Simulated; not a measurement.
# Charge state 0 of Si_i (6-fold void) in SiC (F-43m)

How does the lattice of SiC (F-43m) respond to Si_i (6-fold void) at charge 0, and which states lie at the filling edge? The model is a cell of 54 host atoms with 1 Si put in.

Program: an electronic-structure code. Level of theory: plane-wave PAW DFT, r2SCAN; relaxation and single points of a defect supercell. Results are calculated unless marked as measured.

**1. Set-up**

The cell holds 55 atoms: 28 Si and 27 C. Cell: a = 9.242 Å, b = 9.242 Å, c = 9.242 Å, α = 60.0°, β = 60.0°, γ = 60.0°. It derives from SiC (space group F-43m). Nearest the centre at fractional (0.208, 0.208, 0.708): Si55 at 0.00 Å, C6 at 1.81 Å, Si23 at 1.81 Å, Si11 at 1.81 Å, C24 at 1.81 Å, C12 at 1.81 Å, Si29 at 1.81 Å, C22 at 2.83 Å.

Structure file:

```xyz
55
Lattice="0.0000 6.5349 6.5349 6.5349 0.0000 6.5349 6.5349 6.5349 0.0000" Properties=species:S:1:pos:R:3 pbc="T T T"
Si    0.0000    0.0000    0.0000
C     1.0891    1.0891    1.0891
Si    2.1783    2.1783    0.0000
C     3.2674    3.2674    1.0891
Si    4.3566    4.3566    0.0000
C     5.4457    5.4457    1.0891
Si    2.1783    0.0000    2.1783
C     3.2674    1.0891    3.2674
Si    4.3566    2.1783    2.1783
C     5.4457    3.2674    3.2674
Si    6.5349    4.3566    2.1783
C     7.6240    5.4457    3.2674
Si    4.3566    0.0000    4.3566
C     5.4457    1.0891    5.4457
Si    6.5349    2.1783    4.3566
C     7.6240    3.2674    5.4457
Si    8.7132    4.3566    4.3566
C     9.8023    5.4457    5.4457
Si    0.0000    2.1783    2.1783
C     1.0891    3.2674    3.2674
Si    2.1783    4.3566    2.1783
C     3.2674    5.4457    3.2674
Si    4.3566    6.5349    2.1783
C     5.4457    7.6240    3.2674
Si    2.1783    2.1783    4.3566
C     3.2674    3.2674    5.4457
Si    4.3566    4.3566    4.3566
C     5.4457    5.4457    5.4457
Si    6.5349    6.5349    4.3566
C     7.6240    7.6240    5.4457
Si    4.3566    2.1783    6.5349
C     5.4457    3.2674    7.6240
Si    6.5349    4.3566    6.5349
C     7.6240    5.4457    7.6240
Si    8.7132    6.5349    6.5349
C     9.8023    7.6240    7.6240
Si    0.0000    4.3566    4.3566
C     1.0891    5.4457    5.4457
Si    2.1783    6.5349    4.3566
C     3.2674    7.6240    5.4457
Si    4.3566    8.7132    4.3566
C     5.4457    9.8023    5.4457
Si    2.1783    4.3566    6.5349
C     3.2674    5.4457    7.6240
Si    4.3566    6.5349    6.5349
C     5.4457    7.6240    7.6240
Si    6.5349    8.7132    6.5349
C     7.6240    9.8023    7.6240
Si    4.3566    4.3566    8.7132
C     5.4457    5.4457    9.8023
Si    6.5349    6.5349    8.7132
C     7.6240    7.6240    9.8023
Si    8.7132    8.7132    8.7132
C     9.8023    9.8023    9.8023
Si    5.9903    5.9903    2.7229
```

Known beforehand: the electronic dielectric constant, 7.06, and the static one, 10.43, computed on the host (DFPT, PBEsol, on the r2SCAN cell), and a cell off the functional's own equilibrium shifts the ionic part.

The cell's shortest repeat is 9.2 Å.

Spin is on, and the cell's moment is fixed at 2 μB.

**2. Relaxation, r2SCAN**

Each atom starts 0.05 Å or so off its site in a random direction: a symmetric start keeps its symmetry, and would miss off-centre moves and Jahn–Teller distortions. Forces are taken on a 2×2×2 shifted mesh. The moment is locked at 2 μB to get this spin state; other moments, where tried, are runs of their own.

Contents of q0_M2.relax/input.yaml:

```yaml
crystal:
  lattice:
    - [0.0, 2.17829624, 2.17829624]
    - [2.17829624, 0.0, 2.17829624]
    - [2.17829624, 2.17829624, 0.0]
  atoms:
    - { symbol: Si, position: [0.0, 0.0, 0.0] }
    - { symbol: C, position: [0.25, 0.25, 0.25] }
  supercell: [3, 3, 3]
  defects:
    - { interstitial: { symbol: Si, position: [0.208333, 0.208333, 0.708333] } }
basis:
  ecutwfc: 500
  xc_grid: 2
hamiltonian:
  xc: r2scan
  pseudopotentials: { kind: paw, paw: { folder: soft_1 } }
kpoints:
  mp_grid: { grid: [2, 2, 2], shift: [0.5, 0.5, 0.5] }
magnetization:
  spin_polarized: true
  initial_magnetization: 2
  spin_locking: { lock_magnetization: hard }
scf:
  occupations: { method: fixed }
  max_iter: 80
output:
  forces: true
  charged_corrections: { epsilon: 7.06, static_epsilon: 10.43 }
relax:
  f_tol: 0.02
  max_steps: 80
  random_displacement: { amplitude: 0.05, seed: 3418 }
checkpoint:
  write: "../q0_M2.relax.run"
  compress: false
  write_wavefunctions: true
  write_every: 100000
```

On the command line:

```bash
$ dft run input.yaml --threads 4 --pin off --max-ram 7536MiB --backend cpu --events-out ev --progress --plain --runs-dir out
```

Numbers of over 12 decimals in the logs are rounded to 6 here.

The log of the run:

```text
[... repeated set-up lines and file paths are left out, and long positions are rounded to six places ...]
Warning: This run holds its total moment fixed (magnetization.spin_locking.lock_magnetization: hard) and mixes its density by anderson or broyden (scf.mixing.algorithm, typed or taken by auto). [...]
Engine: dft, x86_64-unknown-linux-gnu
Pseudopotentials: kind: paw
Pseudopotential: Si, paw, valence charge 4, recommended cutoff 500 eV (meta_gga), soft_1/Si.paw
Pseudopotential: C, paw, valence charge 4, recommended cutoff 500 eV (meta_gga), soft_1/C.paw
Functional definition: r2SCAN
  parameter k0 = 0.174
  parameter k1 = 0.065
  parameter a1 = 4.9479
  exchange = r2scan_x(k0 = k0, k1 = k1, a1 = a1)
  correlation = r2scan_c
Crystal: 55 atoms, lattice volume = 558.142 Å³
Basis set: ecut = 500 eV, 14163 PW (Γ), exchange–correlation on 144×144×144 points (8 copies of the dense FFT grid, shifted against one another)
Bands: 166, of which v1, the nominal top of the filled ones, is band 110 counted from 1 (109 counted from 0)
Symmetry: 1 space group operations
k-points: 4 of 8 (time reversal used)
Non-local potential: Si, projectors of the file, l = 0: 2, l = 1: 2, l = 2: 1
Non-local potential: C, projectors of the file, l = 0: 2, l = 1: 2, l = 2: 1
PAW form: soft (Blöchl's): semilocal exchange-correlation on the pseudo side does not see the compensation charge
PAW frozen core: Si, regenerated for the run's functional (the file was generated under x = pbe(κ = 0.804, μ = 0.219515), c = pbe(β = 0.066725))
PAW frozen core: C, regenerated for the run's functional (the file was generated under x = pbe(κ = 0.804, μ = 0.219515), c = pbe(β = 0.066725))
PAW one-centre angular grid: Si, 302 points (default); XC on 160 Gauss nodes
PAW one-centre angular grid: C, 302 points (default); XC on 219 of its mesh's 2255 points in the sphere
Initial density: superposition of atomic densities (chi_scale 0.1, normalization cell)
Starting moments: Σ|m| = 2 μB on 55 of 55 sites
Initial wavefunctions: pseudopotential atomic-orbital guess
Functional: x = r2scan, c = r2scan; τ floored in thin density (d = 2e-4 eV/Å³)
SCF iter   1: F=—  HF=-24719.399289 eV  |F-HF|=—  |Δ(HF+E_count)|=         —  Δρ=7.32e-2 (↑7.32e-2 ↓7.20e-2)  dr2=1.47e2  dr2_τ=3.83e0  dr2_m=2.69e-1  M=2.000 μB ∫|m|=2.001 μB  β_m=1.20  ethr=3.10e-3  ⟨swp⟩=5.0  Hψ=4674  notcnv=0  defer=418
preconditioner: auto → Resta (q_TF=auto, 2.336 Å⁻¹)  ε∞=3.9  [insulator: Δε(μ)=0.447 eV  Ē_g=13.699 eV  n_scr=112 (ndim 8)  ℏωp=23.3 eV  f_vac=0.000  ε∞_Penn≈3.9]
spin=Collinear: Resta preconditioning applied to the charge; magnetization (m = ρ↑ − ρ↓) channel mixes plain (no charge-response kernel on spin).
SCF iter   2: F=—  HF=-24691.307106 eV  |F-HF|=—  |Δ(HF+E_count)|=    2.81e1  Δρ=4.25e-2 (↑4.25e-2 ↓4.25e-2)  dr2=4.93e1  dr2_τ=1.90e-1  dr2_m=6.81e-3  M=2.000 μB ∫|m|=2.122 μB  β_m=1.20  ethr=3.10e-3  ⟨swp⟩=3.1  Hψ=2357  notcnv=0  defer=426  κ⁻¹=1.0e0(r=1)
SCF iter   3: F=—  HF=-24681.806470 eV  |F-HF|=—  |Δ(HF+E_count)|=    9.50e0  Δρ=1.60e-2 (↑1.57e-2 ↓1.60e-2)  dr2=3.85e0  dr2_τ=2.12e-2  dr2_m=5.02e-2  M=2.000 μB ∫|m|=2.206 μB  β_m=1.20  ethr=3.10e-3  ⟨swp⟩=3.0  Hψ=2133  notcnv=0  defer=418  κ⁻¹=6.5e-2(r=2)
SCF iter   4: F=—  HF=-24682.388096 eV  |F-HF|=—  |Δ(HF+E_count)|=   5.82e-1  Δρ=1.07e-2 (↑1.07e-2 ↓1.06e-2)  dr2=1.52e0  dr2_τ=7.64e-3  dr2_m=5.29e-3  M=2.000 μB ∫|m|=2.101 μB  β_m=1.20  ethr=1.75e-3  ⟨swp⟩=2.8  Hψ=2079  notcnv=0  defer=431  κ⁻¹=4.4e-3(r=3)
SCF iter   5: F=—  HF=-24682.561211 eV  |F-HF|=—  |Δ(HF+E_count)|=   1.73e-1  Δρ=2.61e-3 (↑2.58e-3 ↓2.61e-3)  dr2=9.59e-2  dr2_τ=1.06e-3  dr2_m=1.22e-2  M=2.000 μB ∫|m|=2.059 μB  β_m=1.20  ethr=6.89e-4  ⟨swp⟩=3.9  Hψ=1869  notcnv=0  defer=432  κ⁻¹=4.1e-4(r=4)
SCF iter   6: F=—  HF=-24682.619672 eV  |F-HF|=—  |Δ(HF+E_count)|=   5.85e-2  Δρ=1.27e-3 (↑1.27e-3 ↓1.15e-3)  dr2=3.84e-2  dr2_τ=1.58e-4  dr2_m=8.99e-4  M=2.000 μB ∫|m|=2.064 μB  β_m=1.20  ethr=4.36e-5  ⟨swp⟩=3.5  Hψ=2475  notcnv=0  defer=432  κ⁻¹=1.5e-4(r=5)
SCF iter   7: F=—  HF=-24682.622135 eV  |F-HF|=—  |Δ(HF+E_count)|=   2.46e-3  Δρ=5.17e-4 (↑4.75e-4 ↓5.17e-4)  dr2=3.49e-3  dr2_τ=5.04e-5  dr2_m=1.85e-4  M=2.000 μB ∫|m|=2.071 μB  β_m=1.20  ethr=1.75e-5  ⟨swp⟩=4.0  Hψ=1943  notcnv=0  defer=432  κ⁻¹=8.3e-5(r=6)
SCF iter   8: F=—  HF=-24682.623757 eV  |F-HF|=—  |Δ(HF+E_count)|=   1.62e-3  Δρ=3.11e-4 (↑3.11e-4 ↓3.06e-4)  dr2=1.13e-3  dr2_τ=8.97e-6  dr2_m=1.54e-5  M=2.000 μB ∫|m|=2.065 μB  β_m=1.20  ethr=1.59e-6  ⟨swp⟩=2.5  Hψ=2230  notcnv=0  defer=432  κ⁻¹=4.8e-6(r=7)
SCF iter   9: F=—  HF=-24682.624118 eV  |F-HF|=—  |Δ(HF+E_count)|=   3.61e-4  Δρ=1.38e-4 (↑1.38e-4 ↓1.38e-4)  dr2=2.23e-4  dr2_τ=1.58e-6  dr2_m=4.54e-6  M=2.000 μB ∫|m|=2.065 μB  β_m=1.20  ethr=5.14e-7  ⟨swp⟩=2.0  Hψ=1825  notcnv=0  defer=432  κ⁻¹=1.7e-6(r=8)
SCF iter  10: F=—  HF=-24682.624249 eV  |F-HF|=—  |Δ(HF+E_count)|=   1.32e-4  Δρ=4.31e-5 (↑3.66e-5 ↓4.31e-5)  dr2=2.41e-5  dr2_τ=1.67e-7  dr2_m=1.42e-6  M=2.000 μB ∫|m|=2.065 μB  β_m=1.20  ethr=1.02e-7  ⟨swp⟩=2.0  Hψ=1810  notcnv=0  defer=432  κ⁻¹=7.7e-7(r=8)
SCF iter  11: F=—  HF=-24682.624260 eV  |F-HF|=—  |Δ(HF+E_count)|=   1.10e-5  Δρ=2.14e-5 (↑2.14e-5 ↓1.78e-5)  dr2=7.32e-6  dr2_τ=4.09e-8  dr2_m=4.83e-7  M=2.000 μB ∫|m|=2.065 μB  β_m=1.20  ethr=4.55e-9  ⟨swp⟩=5.0  Hψ=4095  notcnv=0  κ⁻¹=2.6e-6(r=8)
SCF iter  12: F=—  HF=-24682.624262 eV  |F-HF|=—  |Δ(HF+E_count)|=   1.44e-6  Δρ=1.24e-5 (↑1.24e-5 ↓9.90e-6)  dr2=2.61e-6  dr2_τ=1.16e-8  dr2_m=9.15e-8  M=2.000 μB ∫|m|=2.065 μB  β_m=1.20  ethr=3.33e-9  ⟨swp⟩=4.4  Hψ=3895  notcnv=0  κ⁻¹=8.4e-7(r=8)
SCF iter  13: F=-24682.624262 eV  HF=-24682.624262 eV  |F-HF|=2.29e-8  |Δ(HF+E_count)|=   1.54e-8  Δρ=5.28e-6 (↑4.72e-6 ↓5.28e-6)  dr2=3.66e-7  dr2_τ=2.67e-9  dr2_m=1.80e-8  M=2.000 μB ∫|m|=2.065 μB  ethr=1.19e-9  ⟨swp⟩=4.0  Hψ=3699  notcnv=0
SCF 1 converged in 13 iterations: F = -24682.624262 eV  dr2 = 3.66e-7
  greatest PAW one-centre occupation: 0.776 electrons in one spin orbital (limit 2), on the Si atom at site 54 (counted from 0), in its partial waves of l = 0
relax step   1: F+E_penalty+E_count = -24682.62426188 eV  Δ(F+E_penalty+E_count) = +0.000e0 eV  max|allowed force component| = 1.830e1 eV/Å  Δτ_max = 0.0000 Å  (13 SCF iters, dr2 threshold 1.00e-5 eV, accepted)
[... the SCF cycles and remarks between the steps are left out from here to the last step ...]
relax step   2: F+E_penalty+E_count = -24690.94044994 eV  Δ(F+E_penalty+E_count) = -8.316e0 eV  max|allowed force component| = 6.723e0 eV/Å  Δτ_max = 0.1999 Å  (9 SCF iters, dr2 threshold 1.00e-4 eV, accepted)
[...]
relax step   7: F+E_penalty+E_count = -24694.45532924 eV  Δ(F+E_penalty+E_count) = -2.660e-1 eV  max|allowed force component| = 9.672e-2 eV/Å  Δτ_max = 0.1689 Å  (7 SCF iters, dr2 threshold 1.00e-4 eV, accepted)
relax step   8: F+E_penalty+E_count = -24694.45591989 eV  Δ(F+E_penalty+E_count) = -5.906e-4 eV  max|allowed force component| = 1.073e-1 eV/Å  Δτ_max = 0.0119 Å  (8 SCF iters, dr2 threshold 5.85e-7 eV, accepted)
relax step   9: F+E_penalty+E_count = -24694.45737766 eV  Δ(F+E_penalty+E_count) = -1.458e-3 eV  max|allowed force component| = 3.730e-2 eV/Å  Δτ_max = 0.0092 Å  (8 SCF iters, dr2 threshold 7.19e-7 eV, accepted)
SCF iter   1: F=—  HF=-24694.457817 eV  |F-HF|=—  |Δ(HF+E_count)|=         —  Δρ=8.78e-5 (↑8.47e-5 ↓8.78e-5)  dr2=1.95e-4  dr2_τ=1.81e-5  dr2_m=4.03e-7  M=2.000 μB ∫|m|=2.038 μB  β_m=1.20  ethr=1.23e-6  ⟨swp⟩=5.0  Hψ=2662  notcnv=0  defer=431
SCF iter   2: F=—  HF=-24694.457827 eV  |F-HF|=—  |Δ(HF+E_count)|=   1.02e-5  Δρ=6.24e-5 (↑6.17e-5 ↓6.24e-5)  dr2=9.15e-5  dr2_τ=1.32e-7  dr2_m=1.80e-8  M=2.000 μB ∫|m|=2.038 μB  β_m=1.20  ethr=8.84e-8  ⟨swp⟩=2.5  Hψ=1957  notcnv=0  defer=431  κ⁻¹=1.0e0(r=1)
SCF iter   3: F=—  HF=-24694.457583 eV  |F-HF|=—  |Δ(HF+E_count)|=   2.44e-4  Δρ=2.73e-5 (↑2.72e-5 ↓2.73e-5)  dr2=1.61e-5  dr2_τ=4.57e-8  dr2_m=6.98e-9  M=2.000 μB ∫|m|=2.038 μB  β_m=1.20  ethr=4.16e-8  ⟨swp⟩=2.8  Hψ=1705  notcnv=0  defer=408  κ⁻¹=1.6e-1(r=2)
SCF iter   4: F=—  HF=-24694.457581 eV  |F-HF|=—  |Δ(HF+E_count)|=   1.21e-6  Δρ=1.12e-5 (↑1.12e-5 ↓1.11e-5)  dr2=3.21e-6  dr2_τ=9.20e-9  dr2_m=1.07e-9  M=2.000 μB ∫|m|=2.038 μB  β_m=1.20  ethr=7.32e-9  ⟨swp⟩=2.0  Hψ=1530  notcnv=0  defer=408  κ⁻¹=9.2e-3(r=3)
SCF iter   5: F=—  HF=-24694.457582 eV  |F-HF|=—  |Δ(HF+E_count)|=   2.63e-7  Δρ=3.49e-6 (↑3.38e-6 ↓3.49e-6)  dr2=2.29e-7  dr2_τ=9.65e-10  dr2_m=1.64e-9  M=2.000 μB ∫|m|=2.038 μB  β_m=1.20  ethr=1.46e-9  ⟨swp⟩=2.0  Hψ=1669  notcnv=0  defer=408  κ⁻¹=6.6e-4(r=4)
SCF iter   6: F=—  HF=-24694.457582 eV  |F-HF|=—  |Δ(HF+E_count)|=   5.01e-8  Δρ=2.06e-6 (↑2.01e-6 ↓2.06e-6)  dr2=8.28e-8  dr2_τ=2.71e-10  dr2_m=2.82e-10  M=2.000 μB ∫|m|=2.038 μB  β_m=1.20  ethr=4.55e-11  ⟨swp⟩=4.0  Hψ=3784  notcnv=0  κ⁻¹=3.7e-4(r=5)
SCF iter   7: F=—  HF=-24694.457582 eV  |F-HF|=—  |Δ(HF+E_count)|=   1.99e-8  Δρ=6.15e-7 (↑5.59e-7 ↓6.15e-7)  dr2=6.20e-9  dr2_τ=3.03e-11  dr2_m=2.32e-10  M=2.000 μB ∫|m|=2.038 μB  β_m=1.20  ethr=3.77e-11  ⟨swp⟩=4.0  Hψ=3437  notcnv=0  κ⁻¹=4.0e-5(r=6)
SCF iter   8: F=-24694.457582 eV  HF=-24694.457582 eV  |F-HF|=4.77e-10  |Δ(HF+E_count)|=   2.99e-9  Δρ=3.42e-7 (↑3.34e-7 ↓3.42e-7)  dr2=2.11e-9  dr2_τ=9.32e-12  dr2_m=1.07e-11  M=2.000 μB ∫|m|=2.038 μB  ethr=2.82e-12  ⟨swp⟩=3.0  Hψ=2574  notcnv=0
SCF 10 converged in 8 iterations: F = -24694.457582 eV  dr2 = 2.11e-9
relax step  10: F+E_penalty+E_count = -24694.45758174 eV  Δ(F+E_penalty+E_count) = -2.041e-4 eV  max|allowed force component| = 1.411e-2 eV/Å  Δτ_max = 0.0020 Å  (8 SCF iters, accepted)
NSCF: frozen V_eff on 4 k-points
the band table was solved once a step of the walk had ended and its energy, with any forces and stress, was formed, with the checks that follow a solve (7925 applications of the Hamiltonian). They found nothing against the state; [...]
iter 1 solved again at ethr=1.00e-12 eV; its pass at ethr=3.10e-3 eV (dr2=2.12e-9 eV) is discarded
SCF iter   1: F=—  HF=-24694.457582 eV  |F-HF|=—  |Δ(HF+E_count)|=         —  Δρ=3.41e-7 (↑3.34e-7 ↓3.41e-7)  dr2=2.11e-9  dr2_τ=9.32e-12  dr2_m=1.07e-11  M=2.000 μB ∫|m|=2.038 μB  β_m=1.20  ethr=1.00e-12  ⟨swp⟩=2.0  Hψ=4533  notcnv=0
SCF iter   2: F=-24694.457582 eV  HF=-24694.457582 eV  |F-HF|=3.09e-10  |Δ(HF+E_count)|=  2.87e-10  Δρ=2.54e-7 (↑2.53e-7 ↓2.54e-7)  dr2=1.23e-9  dr2_τ=4.48e-12  dr2_m=5.04e-13  M=2.000 μB ∫|m|=2.038 μB  ethr=1.00e-12  ⟨swp⟩=1.8  Hψ=1614  notcnv=0
SCF 11 converged in 2 iterations: F = -24694.457582 eV  dr2 = 1.23e-9
NSCF: frozen V_eff on 4 k-points
the band table was solved once a step of the walk had ended and its energy, with any forces and stress, was formed, with the checks that follow a solve (4952 applications of the Hamiltonian). They found nothing against the state; [...]
SCF converged after 2 iterations
Stability not checked: this state was not tested for a lower state beside it, because the mixer in use, unlike msr1, does not test its closes by its own steps (another_mixer; see scf.mixing.algorithm and scf.lower_state_search)
Magnetization: 2.0000 μB (111.0000 up, 109.0000 down)
Absolute magnetization: 2.0397 μB (∫|ρ↑−ρ↓|, with the PAW one-centre terms)
Spin contamination: 0.0117 ħ² per cell (⟨S²⟩ above its minimum at these occupations)
Per-site moments (μB) at R_I (Å): [(0.013210, 0.751991), (0.013433, 0.764498), (0.009304, 0.774454), [... 52 left out ...]
Free energy (F): -24694.457582 eV
Harris-Foulkes:  -24694.457582 eV  (|F-HF|=3.09e-10)
Internal energy: -24694.457582 eV  (E = F + TS)
E sigma→0 (E₀):  -24694.457582 eV
Fermi energy:    12.376762 (↑ 12.511586, ↓ 12.117410) eV
--- Per-component energies (eV) ---
  E_band       = 751.234455
  E_kinetic    = 3681.873206
  E_local      = -2538.927224  (includes V_loc(G=0)·N_el)
  E_nonlocal   = 1209.316842
  E_hartree    = 874.477320
  E_xc         = -2800.132023
  E_vxc        = -3246.627287  (∫ρ·V_xc dr)
  E_paw        = -17256.576851  (= ΣΔE_a)
  E_vpaw       = -255.367397  (= ΣTr[D̂ρ^β])
  E_aug_tail   = 0.000407  (compensation charges beyond the density's cutoff)
  E_vtau       = 152.011265  (kinetic-family band-sum trace: ∫τ·v_τ [+ j·A + Jᵃ·Aᵃ] dr)
  E_ewald      = -7861.680238
  E_core_change = -2.809022  (= ΣΔE_core)
  E_smearing   = -0.000000  (= −TS)
  E_closure    = 0.000000  (closes the sum)
  Σ components = -24694.457582   (vs F -24694.457582, Δ=0.00e0)
--- Forces (eV/Å), atoms counted from 1 ---
  atom   1  Si    -0.00380267     0.00647214     0.00636869
  atom   2  C      0.00969340     0.01285383    -0.01178793
  [... 3 atoms left out ...]
  atom   6  C     -0.01111788    -0.00772055    -0.00874311
  [... 3 atoms left out ...]
  atom  10  C     -0.00039117     0.00313196     0.00390882
  atom  11  Si    -0.00530032     0.00345435     0.00445585
  atom  12  C      0.00908542    -0.00996996     0.00479469
  [... 9 atoms left out ...]
  atom  22  C     -0.00097619     0.00056530     0.00292283
  atom  23  Si     0.00961520     0.00082201    -0.00027935
  atom  24  C     -0.01055547     0.00914691     0.00184975
  [... 4 atoms left out ...]
  atom  29  Si    -0.01257236    -0.01127097    -0.00411956
  [... 25 atoms left out ...]
  atom  55  Si    -0.00680932    -0.00056564     0.00518154
  max |Σ_I F_I| component: 8.69e-3 eV/Å
--- Band table (eV; the first three rows and the last of 8) ---
  k-point 0 ↑: bands = ["-7.4343", "-5.9859", "-5.2281", "-4.9739", [... 158 left out ...] "18.5087", "18.5360", "18.6597", "18.6603"]
  k-point 1 ↑: bands = ["-7.3637", "-5.9769", "-5.6105", "-5.2218", [... 158 left out ...] "18.2278", "18.3063", "18.4623", "18.4921"]
  [... further k-points left out ...]
--- Relaxed structure (10 steps of the walk, 10 accepted, 0 SCFs on fresh bases) ---
  F+E_penalty+E_count = -24694.45758174 eV   max|allowed force component| = 1.411e-2 eV/Å
  atoms:
    - { symbol: Si, position: [-0.012590, -0.013039, 0.010916] }
    - { symbol: C, position: [0.085933, 0.085479, 0.076254] }
    [... 3 atoms left out ...]
    - { symbol: C, position: [0.085287, 0.084836, 0.748696] }
    [... 3 atoms left out ...]
    - { symbol: C, position: [0.085324, 0.418707, 0.409930] }
    - { symbol: Si, position: [-0.012563, 0.347057, 0.650855] }
    - { symbol: C, position: [0.085980, 0.412373, 0.749333] }
    [... 9 atoms left out ...]
    - { symbol: C, position: [0.419206, 0.084835, 0.409922] }
    - { symbol: Si, position: [0.347541, -0.013038, 0.650824] }
    - { symbol: C, position: [0.412849, 0.085519, 0.749327] }
    [... 4 atoms left out ...]
    - { symbol: Si, position: [0.347274, 0.346803, 0.651859] }
    [... 25 atoms left out ...]
    - { symbol: Si, position: [0.167149, 0.166692, 0.830648] }
```

Wall time 4.7 min (4 threads of Intel Xeon Gold 6455B (Sapphire Rapids), shared host); peak memory 3.4 GiB.

The steps of the relaxation:

```csv
step,energy less that of the first step (eV),largest force component (eV/Å)
1,0.0000,18.2977
2,-8.3162,6.7227
3,-10.3948,2.5292
4,-10.9273,0.7393
5,-11.2343,0.7235
6,-11.5650,0.6891
7,-11.8311,0.0967
8,-11.8317,0.1073
9,-11.8331,0.0373
10,-11.8333,0.0141
```

The atoms that moved most (Å, from the sites as typed, ahead of the random displacement, the mean shift of all atoms taken out):

```csv
atom,dx,dy,dz,length
Si55,0.530,0.530,-0.540,0.924
Si23,-0.186,-0.011,0.009,0.186
Si11,-0.011,-0.185,0.009,0.186
Si29,-0.006,-0.006,0.181,0.181
Si1,-0.011,-0.011,-0.166,0.167
Si19,-0.006,0.161,0.014,0.162
Si7,0.161,-0.006,0.014,0.162
C2,-0.029,-0.029,0.033,0.053
```

The largest force component ends at 0.0141 eV/Å, within the tolerance of 0.02 eV/Å. The energy fell by 11.83 eV, counted from the randomly displaced start.

Neighbours of Si55 at the end:

```csv
atom,distance (Å)
C2,1.853
C6,1.854
C12,1.854
C24,1.854
Si1,2.349
Si11,2.349
Si23,2.350
Si7,2.354
Si19,2.354
Si29,2.354
```

Among the atoms that came to bonding distance: Si1–Si55 2.35 Å (from 2.83); C2–Si55 1.85 Å (from 2.83); Si7–Si55 2.35 Å (from 2.83).

[end of part 1 of 2]

[Logs are printed without paths, hosts, clocks, repeated set-up lines and the standing remarks that a program may print on its own settings, such as how far it seeks lower states.]

[Hosts, paths, dates, database ids (printed as entryN), source tags and the programs' standing remarks are cut or masked in the printed files.]

[A defect's name tells the site on which it was built; relaxed atoms can leave that site.]

[For some hosts the program warned that the k-mesh of the response run may be too coarse for force constants and the static dielectric constant; such warnings are not shown here.]
